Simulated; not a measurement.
## InP: polytypes and their gaps

Polytypes differ only in how the bilayers stack. How do gap and energy follow the share h of hexagonal layers?

Calculated with an electronic-structure code, r2SCAN, PAW files of the set soft_1, cutoff 600 eV, Fermi–Dirac smearing 0.02 eV, k-mesh 10×10×10, no spin polarisation, no spin-orbit coupling in one row; meshes follow the cell at fixed spacing.

```
polytype       h  atoms  space group  in-plane a (Å)  gap (eV)  lowest empty level  energy above the first row (meV a formula unit)
      3C       0      2        F-43m          4.1775     1.021                at Γ                                              0.0
      8H    0.25     16       P6_3mc          4.1753     1.039                at Γ                                              2.2
      6H  0.3333     12       P6_3mc          4.1745     1.045                at Γ                                              3.0
      4H     0.5      8       P6_3mc          4.1731     1.059                at Γ                                              4.6
      9R  0.6667      6          R3m          4.1720     1.067                at Γ                                              6.3
      2H       1      4       P6_3mc          4.1694     1.091                at Γ                                             10.0
```

**Question.** Estimate the gap at h = 0.4, a row left out above.

The gap is fitted as a line in h, over h = 0, 0.25, 0.3333 and 0.5. Rows of larger h or with the lowest empty level of another kind are set aside; among the rest its place may still shift.

A straight line through the 4 rows: the means are 0.2708 for h and 1.041 for the gap, Σ(Δx)² = 0.1302 and ΣΔxΔy = 0.009833, so the slope is 0.009833/0.1302 = 0.07552 and the intercept 1.041 − (0.07552)(0.2708) = 1.0205.

The line gives 1.051 eV. The run itself gives 1.050 eV, so the estimate misses by 0.001 eV, a rounding's worth.

With the withheld row included, the lowest energy is at h = 0, and all rows lie within 10.0 meV a formula unit; the meshes differ from cell to cell, so differences of a meV or two aren't resolved. Semilocal functionals give gaps that are too small, and the error differs from valley to valley, so the order of close valleys can be wrong too. Spin-orbit coupling, left out here, splits the valence top by 0.1 eV or more with such elements and lowers the gap.

Measured cost of this study's runs, whether or not they are used above (cell relaxation and bands, r2SCAN, InP, cutoff 600 eV), on shared hosts:

| atoms | k-mesh | hardware | wall time |
| --- | --- | --- | --- |
| 2 | 10×10×10 | 4 threads of Arm Neoverse V1 | 18 s |
| 16 | 9×9×2 | 4 threads of Arm Neoverse V2 | 5.9 min |
| 12 | 9×9×2 | 4 threads of Arm Neoverse V1 | 3.6 min |
| 10 | 9×9×9 | 4 threads of Arm Neoverse V1 | 7.1 min |
| 8 | 9×9×3 | 4 threads of Arm Neoverse N1 | 2.6 min |
| 6 | 9×9×9 | 4 threads of Arm Neoverse V1 | 2.6 min |
| 4 | 9×9×5 | 4 threads of Arm Neoverse V1 | 37 s |

[Logs are printed without paths, hosts, clocks, repeated set-up lines and the standing remarks that a program may print on its own settings, such as how far it seeks lower states.]
